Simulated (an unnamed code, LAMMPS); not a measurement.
# Glassy 67P2O5-20BaO-13Al2O3 (mol %) (86 atoms): from LDA to hybrid functionals, part 2 of 2

Wanted: a ladder of functionals for glassy 67P2O5-20BaO-13Al2O3 (mol %) (86 atoms) at one geometry.

unnamed code; Kohn-Sham DFT, PBE, PAW (set soft_2), plane waves.

The cell: 20 P, 3 Ba, 4 Al and 59 O. The quench rate of 20 K/ps is many orders above laboratory rates. The starting topology of bonds comes from the classical model. Sampling is at Γ alone, for a cell whose shortest periodic width is 11 Å. Spin–orbit coupling is left out.

So far. Step 9 (Functional B3LYP): Forces differ from the reference by 295 meV/Å r.m.s., 24 % of their size; the pressure by -3.7 GPa and the gap by +2.1 eV. It took 3.9 min and 17 cycles; the reference's time can't be set against it, since the two runs asked for unlike analyses. Step 10 (With hamiltonian.xc = "revpbe"): Forces differ from the reference by 57 meV/Å r.m.s., 4.7 % of their size; the pressure by +2.3 GPa and the gap by +0.062 eV.

### Step 12. The reference in detail

With the settings judged, the reference run is read for its physics.

Neighbours are counted within 1.98 Å (O-P), 2.38 Å (O-Al), 3.29 Å (O-Ba).

Length of the force by element and coordination:

| element | coordination | atoms | mean length of the force (eV/Å) | spread | least | most |
| --- | --- | --- | --- | --- | --- | --- |
| Al | all | 4 | 1.01 | 0.274 | 0.592 | 1.28 |
| Al | 4 | 3 | 0.941 | 0.283 | 0.592 | 1.28 |
| Al | 5 | 1 | 1.23 | 0 | 1.23 | 1.23 |
| Ba | all | 3 | 1.51 | 0.363 | 1.17 | 2.01 |
| O | all | 59 | 1.37 | 0.770 | 0.327 | 3.33 |
| O | 1 | 7 | 0.751 | 0.244 | 0.327 | 1.03 |
| O | 2 | 48 | 1.45 | 0.806 | 0.34 | 3.33 |
| O | 3 | 4 | 1.46 | 0.268 | 1.08 | 1.73 |
| P | all | 20 | 3.01 | 1.41 | 0.836 | 5.21 |

Löwdin charges by element and coordination (they lack the spilled electrons, 0.100 e an atom on average):

| element | coordination | atoms | mean charge (e) | spread | least | most |
| --- | --- | --- | --- | --- | --- | --- |
| Al | all | 4 | 1.39 | 0.0474 | 1.32 | 1.44 |
| Al | 4 | 3 | 1.42 | 0.0201 | 1.39 | 1.44 |
| Al | 5 | 1 | 1.32 | 0 | 1.32 | 1.32 |
| Ba | all | 3 | 1.82 | 0.0088 | 1.81 | 1.83 |
| O | all | 59 | -0.803 | 0.0675 | -0.951 | -0.693 |
| O | 1 | 7 | -0.836 | 0.0419 | -0.889 | -0.758 |
| O | 2 | 48 | -0.791 | 0.0649 | -0.929 | -0.693 |
| O | 3 | 4 | -0.895 | 0.0391 | -0.951 | -0.840 |
| P | all | 20 | 2.25 | 0.0312 | 2.19 | 2.30 |

Density of states as counts of states in windows of 1 eV (from the Fermi level), total and the larger projections:

| from (eV) | to (eV) | total | O p | P p | O s | Ba p |
| --- | --- | --- | --- | --- | --- | --- |
| -14 | -13 | 14.2 | 5.5 | 1.3 | 1.1 | 5.0 |
| -13 | -12 | 16.0 | 5.3 | 1.4 | 0.7 | 7.9 |
| -12 | -11 | 16.3 | 8.4 | 2.6 | 0.5 | 4.1 |
| -11 | -10 | 8.0 | 5.6 | 1.6 | 0.2 | 0.0 |
| -10 | -9 | 8.2 | 5.8 | 0.9 | 0.4 | 0.0 |
| -9 | -8 | 14.5 | 10.2 | 1.7 | 1.2 | 0.0 |
| -8 | -7 | 26.1 | 19.6 | 2.8 | 2.2 | 0.1 |
| -7 | -6 | 33.8 | 27.9 | 2.3 | 2.1 | 0.1 |
| -6 | -5 | 48.2 | 41.3 | 2.3 | 2.5 | 0.1 |
| -5 | -4 | 46.7 | 41.6 | 1.7 | 1.5 | 0.1 |
| -4 | -3 | 48.8 | 44.6 | 1.6 | 1.0 | 0.1 |
| -3 | -2 | 48.8 | 45.8 | 1.2 | 0.6 | 0.1 |
| -2 | -1 | 19.0 | 17.7 | 0.6 | 0.1 | 0.0 |
| -1 | 0 | 15.0 | 14.3 | 0.3 | 0.1 | 0.0 |
| 0 | 1 | 0.9 | 0.8 | 0.0 | 0.0 | 0.0 |
| 1 | 2 | 0.0 | 0.0 | 0.0 | 0.0 | 0.0 |
| 2 | 3 | 2.1 | 0.1 | 0.2 | 0.4 | 0.0 |
| 3 | 4 | 9.6 | 0.6 | 1.1 | 0.8 | 0.0 |
| 4 | 5 | 19.5 | 1.6 | 2.9 | 2.2 | 0.0 |

The curve was stored every 0.100 eV, coarse against its broadening of 0.08 eV, so these counts are rough.

With fixed occupations the program's Fermi level is the highest filled level; weight inside the gap is the broadening of levels at its edges.

Between -26 and -14 eV lie 126 more states.

The levels nearest the highest filled one (over half full), pooled over k-points and spins:

| level less the highest filled one (eV) | occupation |
| --- | --- |
| -0.670 | 2 |
| -0.579 | 2 |
| -0.542 | 2 |
| -0.469 | 2 |
| -0.448 | 2 |
| 0 | 2 |
| 2.63 | 0 |
| 3.12 | 0 |
| 3.23 | 0 |
| 3.33 | 0 |
| 3.59 | 0 |
| 3.97 | 0 |

Valence density in the ab plane at fractional z = 0.450, with atoms of P and Al and O within 0.2 Å of it. It is the smooth field of the valence electrons, not physical close to the nuclei.

Ten steps, logarithmic in the rise over the least value, from '0' (0.0 e/Å³) to '9' (6.5 e/Å³), each cell a mean:
```
013454345543100000001356643100
013455345431000000002478863100
012344567642000000001479963100
001123589963100000001357752100
000012579963100000000123321000
000001356642000000000123321000
000111122211000111000235542100
001233221111112332111257753100
012344433444334554211256753100
012454356887544554211134432000
012443357998642454210011110000
013565446787544553200000000000
136887533443357775210000000001
347998521111258996311111000122
456786310000258986422221101234
434543100000135664322221101245
435542100000012232111221001234
467764200000012332111221000123
468985200000136765323343210012
358985200001358996334676420001
134542111222368986335899631000
011211124554346654225788632100
000112246876433321113566532210
011234456775321110012345442210
```
Columns run along a (10.8 Å), rows up along b (10.8 Å). Atoms in or near the plane, at fractional coordinates: P at (0.22, 0.95), P at (0.04, 0.33), P at (0.48, 0.55), P at (0.19, 0.57), Al at (0.63, 0.28), O at (0.74, 0.13), O at (0.28, 0.82), O at (0.51, 0.16), O at (0.13, 0.44), O at (0.33, 0.55), O at (0.51, 0.41), O at (0.11, 0.21).

Electrostatic potential energy in the ab plane at fractional z = 0.450, with atoms of P and Al and O within 0.2 Å of it. With pseudopotentials it is smooth inside the atoms' cores, unlike the true potential.

Ten even steps from '_' (-50 eV) to '@' (11 eV), each cell a mean:
```
@@@@@@%%**..____::##%%@@@@@@@@@@@@@@@@@@@@%%**====##%%@@@@@@
@@@@@@%%**..____::##@@@@@@@@@@@@@@@@@@@@@@%%++::::##@@@@@@@@
@@@@@@@@%%++----==##@@@@@@@@@@@@@@@@@@@@@@%%++..::**@@@@@@@@
@@@@@@@@@@%%%%==::--##@@@@@@@@@@@@@@@@@@@@@@%%++**%%@@@@@@@@
@@@@@@@@@@@@@@++::--##@@@@@@@@@@@@@@@@@@@@@@@@%%%%@@@@@@@@@@
@@@@@@@@@@@@@@@@####@@@@@@@@@@@@@@@@@@@@@@@@@@@@@@@@@@@@@@@@
@@@@@@@@@@@@@@@@@@@@@@@@@@@@@@@@@@@@@@@@@@@@@@%%%%@@@@@@@@@@
@@@@@@@@%%%%%%%%@@@@@@@@@@@@@@@@@@@@@@@@@@@@%%**++%%@@@@@@@@
@@@@@@%%**====**%%%%%%%%%%######%%@@@@@@@@@@@@****%%@@@@@@@@
@@@@%%##::____::++==--++**::..::**%%@@@@@@@@@@@@@@@@@@@@@@@@
@@@@%%**..____..==..__::--______==%%@@@@@@@@@@@@@@@@@@@@@@@@
@@@@%%##++::::++**==--++++..__..++%%@@@@@@@@@@@@@@@@@@@@@@@@
@@@@##--::==##%%@@@@@@%%%%**==--**%%@@@@@@@@@@@@@@@@@@@@@@@@
%%%%++....==%%@@@@@@@@@@@@%%--__::**@@@@@@@@@@@@@@@@@@@@@@@@
==--======##@@@@@@@@@@@@@@%%==..::**%%%%%%%%@@@@@@@@@@@@%%##
______++%%@@@@@@@@@@@@@@@@@@%%####********##%%@@@@@@@@@@%%==
______++%%@@@@@@@@@@@@@@@@@@@@@@##**####****%%@@@@@@@@@@%%==
==----==##@@@@@@@@@@@@@@@@@@@@@@##**####****%%@@@@@@@@@@%%##
%%##--..--%%@@@@@@@@@@@@@@@@%%************##%%@@@@@@@@@@@@@@
@@%%==--==@@@@@@@@@@@@@@@@%%--..::**%%%%%%**++**@@@@@@@@@@@@
@@@@@@%%@@@@@@@@@@@@@@@@%%##--..--##@@@@%%--..::##@@@@@@@@@@
@@@@@@@@@@@@@@@@@@%%%%%%%%####**%%@@@@@@%%++::--##%%@@@@@@@@
@@@@@@@@@@%%%%%%**--==##%%%%%%@@@@@@@@@@@@##++--==##%%@@@@@@
@@@@@@@@%%**====++==++%%@@@@@@@@@@@@@@@@%%##==..::**%%@@@@@@
```
Columns run along a (10.8 Å; values clipped at the 3rd and 97th percentile), rows up along b (10.8 Å). Atoms in or near the plane, at fractional coordinates: P at (0.22, 0.95), P at (0.04, 0.33), P at (0.48, 0.55), P at (0.19, 0.57), Al at (0.63, 0.28), O at (0.74, 0.13), O at (0.28, 0.82), O at (0.51, 0.16), O at (0.13, 0.44), O at (0.33, 0.55), O at (0.51, 0.41), O at (0.11, 0.21).

Mean Löwdin charges: Al +1.39, Ba +1.82, O -0.80, P +2.25 e (they miss 1.7 % of the electrons, so they add up to more than the cell's charge).

### Step 13. Structure statistics

Bonds and neighbours are counted at the geometry of the runs.

Density 2.77 g/cm³, 14.53 Å³ an atom.

Pair distribution functions g(r), in bins of 0.2 Å:

| r (Å) | total | O-O | O-P | O-Al | O-Ba | P-P | P-Al |
| --- | --- | --- | --- | --- | --- | --- | --- |
| 1.40 | 1.18 | 0.00 | 3.68 | 0.00 | 0.00 | 0.00 | 0.00 |
| 1.60 | 3.41 | 0.00 | 10.66 | 0.00 | 0.00 | 0.00 | 0.00 |
| 1.80 | 0.63 | 0.00 | 0.00 | 9.95 | 0.00 | 0.00 | 0.00 |
| 2.00 | 0.07 | 0.00 | 0.00 | 1.06 | 0.00 | 0.00 | 0.00 |
| 2.20 | 0.00 | 0.00 | 0.00 | 0.00 | 0.00 | 0.00 | 0.00 |
| 2.40 | 1.43 | 3.05 | 0.00 | 0.00 | 0.00 | 0.00 | 0.00 |
| 2.60 | 1.41 | 2.78 | 0.00 | 0.31 | 1.60 | 0.00 | 0.00 |
| 2.80 | 0.55 | 0.76 | 0.06 | 0.00 | 3.54 | 0.00 | 0.00 |
| 3.00 | 0.67 | 0.73 | 0.14 | 0.24 | 0.66 | 3.99 | 0.68 |
| 3.20 | 0.87 | 0.97 | 0.29 | 0.59 | 0.56 | 1.53 | 7.94 |
| 3.40 | 0.87 | 0.88 | 1.06 | 0.89 | 0.47 | 0.00 | 1.69 |
| 3.60 | 0.96 | 0.62 | 1.61 | 1.28 | 0.44 | 0.00 | 0.46 |
| 3.80 | 1.11 | 0.58 | 1.73 | 2.33 | 0.99 | 0.34 | 0.41 |
| 4.00 | 1.30 | 0.80 | 2.10 | 2.08 | 0.70 | 0.78 | 0.78 |
| 4.20 | 1.04 | 0.71 | 1.31 | 2.06 | 0.63 | 0.86 | 2.08 |
| 4.40 | 1.09 | 1.10 | 1.00 | 0.76 | 1.19 | 1.54 | 1.94 |
| 4.60 | 0.91 | 1.20 | 0.54 | 0.69 | 0.80 | 1.53 | 0.30 |
| 4.80 | 1.08 | 1.48 | 0.51 | 0.74 | 1.33 | 1.19 | 1.08 |
| 5.00 | 1.18 | 1.46 | 0.69 | 0.66 | 2.02 | 1.39 | 1.23 |
| 5.20 | 1.02 | 1.12 | 0.93 | 0.55 | 0.94 | 1.29 | 0.69 |

Bonds by pair of elements; cutoffs follow the first minimum of g(r), held within bounds set by covalent radii, and pairs that aren't listed don't count as bonded:

| pair A-B | cutoff (Å) | bonds | mean length (Å) | spread (Å) | shortest (Å) | B about A | A about B |
| --- | --- | --- | --- | --- | --- | --- | --- |
| O-P | 1.98 | 80 | 1.53 | 0.035 | 1.46 | 1.36 | 4 |
| O-Al | 2.38 | 17 | 1.81 | 0.088 | 1.71 | 0.288 | 4.25 |
| O-Ba | 3.29 | 18 | 2.84 | 0.155 | 2.56 | 0.305 | 6 |

How many atoms have how many bonded neighbours:

| element | mean | 1 | 2 | 3 | 4 | 5 | 6 |
| --- | --- | --- | --- | --- | --- | --- | --- |
| Al | 4.25 | 0 | 0 | 0 | 3 | 1 | 0 |
| Ba | 6 | 0 | 0 | 0 | 0 | 0 | 3 |
| O | 1.95 | 7 | 48 | 4 | 0 | 0 | 0 |
| P | 4 | 0 | 0 | 0 | 20 | 0 | 0 |

Oxygen atoms by the number of network formers (Si, P, Ge, B, Al, As, Ga) bound to them:

| network formers bound to O | O atoms | per cent |
| --- | --- | --- |
| 0 | 0 | 0 |
| 1 | 21 | 35.6 |
| 2 | 38 | 64.4 |

Network units: each former by its oxygen neighbours and how many of them bridge to another former:

| former | O neighbours | bridging O | atoms |
| --- | --- | --- | --- |
| P | 4 | 2 | 4 |
| P | 4 | 3 | 13 |
| P | 4 | 4 | 3 |
| Al | 4 | 4 | 3 |
| Al | 5 | 5 | 1 |

Rings of the network by King's shortest-path rule, up to 12 atoms, one path for each pair of neighbours; H, halogens, alkali and alkaline-earth atoms are left out, and the last column divides by all other atoms, bonded or not:

| ring size (atoms) | rings | per network atom |
| --- | --- | --- |
| 8 | 3 | 0.036 |
| 10 | 4 | 0.048 |
| 12 | 3 | 0.036 |

For some of the pairs, g(r) has its first main peak near 2.5 Å (O-O), 1.5 Å (O-P), 1.8 Å (O-Al), 2.8 Å (O-Ba), 3.1 Å (P-P) and 3.2 Å (P-Al). Counting bonds as in the table, 75 % of Al atoms have 4, all Ba atoms have 6, 81 % of O atoms have 2 and all P atoms have 4 bonded neighbours. 64 % of the oxygens bridge two formers (P and Al) and 36 % are non-bridging. The commonest P unit has 4 oxygens, 3 of them shared with other formers (13 of 20 atoms). Rings of 10 atoms are the most common (40 % of those counted); sizes run from 8 to 12, where the search stops.

A closer look about O42, which has 3 bonded neighbours where the commonest count for O is 2: 13 atoms, nearest first, numbered in the order of the input, with positions taken from that point.

| atom | x | y | z | distance (Å) | bonds | Löwdin charge (e) | Fx | Fy | Fz (eV/Å) |
| --- | --- | --- | --- | --- | --- | --- | --- | --- | --- |
| O42 | 0.00 | 0.00 | 0.00 | 0.00 | 3 | -0.89 | 0.75 | 0.53 | -0.57 |
| P16 | -0.89 | -0.77 | 0.90 | 1.48 | 4 | 2.25 | -0.09 | 1.09 | 0.14 |
| O68 | -0.41 | -0.62 | 2.34 | 2.46 | 3 | -0.84 | 0.47 | 0.45 | 1.15 |
| O41 | -2.36 | -0.26 | 0.80 | 2.51 | 2 | -0.74 | 1.48 | -2.09 | 0.72 |
| O40 | -0.86 | -2.32 | 0.72 | 2.58 | 2 | -0.74 | -0.17 | 0.04 | -1.09 |
| Ba21 | 1.55 | 2.09 | -1.27 | 2.90 | 6 | 1.81 | -1.11 | 0.19 | -0.31 |
| Ba23 | 0.83 | 2.02 | 2.27 | 3.14 | 6 | 1.83 | 0.26 | -0.03 | 1.31 |
| O75 | -0.43 | 1.30 | -3.20 | 3.48 | 2 | -0.87 | 0.96 | 0.58 | 0.39 |
| O78 | -2.53 | -1.41 | -2.00 | 3.52 | 1 | -0.85 | 0.45 | -0.31 | -0.76 |
| O31 | -0.90 | 3.40 | -0.48 | 3.55 | 2 | -0.86 | 0.06 | -0.19 | 0.27 |
| P18 | -3.74 | 0.39 | 0.46 | 3.79 | 4 | 2.20 | -1.85 | 4.82 | -0.67 |
| O53 | 3.73 | -0.51 | -0.94 | 3.88 | 2 | -0.91 | -0.38 | 0.59 | -0.61 |
| O56 | -3.64 | 1.17 | -0.81 | 3.91 | 2 | -0.93 | 0.31 | -0.07 | -0.98 |

The column of bonds counts only the pairs O-P within 1.98 Å, O-Al within 2.38 Å, O-Ba within 3.29 Å; other neighbours, such as metal atoms beside each other in a compound, aren't counted, and periodic images can show an atom twice.

### Step 14. Results

```
free energy per atom                             : -798.0289 eV/atom
pressure                                         : 2.968 GPa
r.m.s. force component                           : 1.211 eV/Å
gap (highest filled to lowest empty level) : 2.63 eV
wall time of the 8 DFT runs                      : 14 min
```

**Reading.** In order of size, the gap is 2.56 eV (LDA), 2.60 eV (PBEsol), 2.63 eV (PBE), 3.32 eV (r2SCAN), 4.40 eV (HSE06), 4.74 eV (B3LYP) and 5.18 eV (PBE0). Among the changes of functional, dispersion, potentials or spin set against this reference that can be judged, functional PBE0 moves the forces most, by 343 meV/Å r.m.s. (28 %). Left aside here: hamiltonian.xc = "revpbe" (57 meV/Å). The gap changes by +1.77 eV with HSE06.

The highest filled and lowest empty levels differ by 2.63 eV (at Γ alone); a semilocal functional tends to put such gaps too low. In a disordered cell it changes from sample to sample, and tail or defect levels can set it. Counting bonds as in the table, 75 % of Al atoms have 4, all Ba atoms have 6, 81 % of O atoms have 2 and all P atoms have 4 bonded neighbours. 64 % of the oxygens bridge two formers (P and Al) and 36 % are non-bridging.

**Limits.** The geometry was minimised with a classical potential after classical dynamics and isn't relaxed at this level: its force components are 1.2 eV/Å r.m.s. The pressure of 3.0 GPa belongs to a cell and atoms that aren't relaxed at this level.

Measured cost of this study's runs, whether or not they are used above (Ba3Al4P20O59, 86 atoms), on shared hosts:

| program | run | level | k-mesh | cutoff | hardware | wall time |
| --- | --- | --- | --- | --- | --- | --- |
| unnamed code | SCF and DOS | PBE | 1×1×1 | 420 eV | 4 threads of Arm Neoverse V2 | 18 s |
| unnamed code | SCF and DOS | HSE06 | 1×1×1 | 420 eV | 4 threads of Arm Neoverse V2 | 4.1 min |
| unnamed code | SCF and DOS | r2SCAN | 1×1×1 | 500 eV | 4 threads of Arm Neoverse V2 | 40 s |
| unnamed code | SCF and DOS | LDA | 1×1×1 | 420 eV | 4 threads of Arm Neoverse V2 | 17 s |
| unnamed code | SCF and DOS | PBE0 | 1×1×1 | 420 eV | 4 threads of Arm Neoverse V2 | 4.1 min |
| unnamed code | SCF and DOS | PBEsol | 1×1×1 | 420 eV | 4 threads of Arm Neoverse V2 | 17 s |
| unnamed code | SCF and DOS | B3LYP | 1×1×1 | 420 eV | 4 threads of Arm Neoverse V2 | 3.9 min |
| unnamed code | SCF and DOS | revPBE | 1×1×1 | 420 eV | 4 threads of Arm Neoverse V2 | 17 s |

[Logs are printed without paths, hosts, clocks, repeated set-up lines and the standing remarks that a program may print on its own settings, such as how far it seeks lower states.]

[Hosts, paths, dates, database ids (printed as entryN), source tags and the programs' standing remarks are cut or masked in the printed files.]
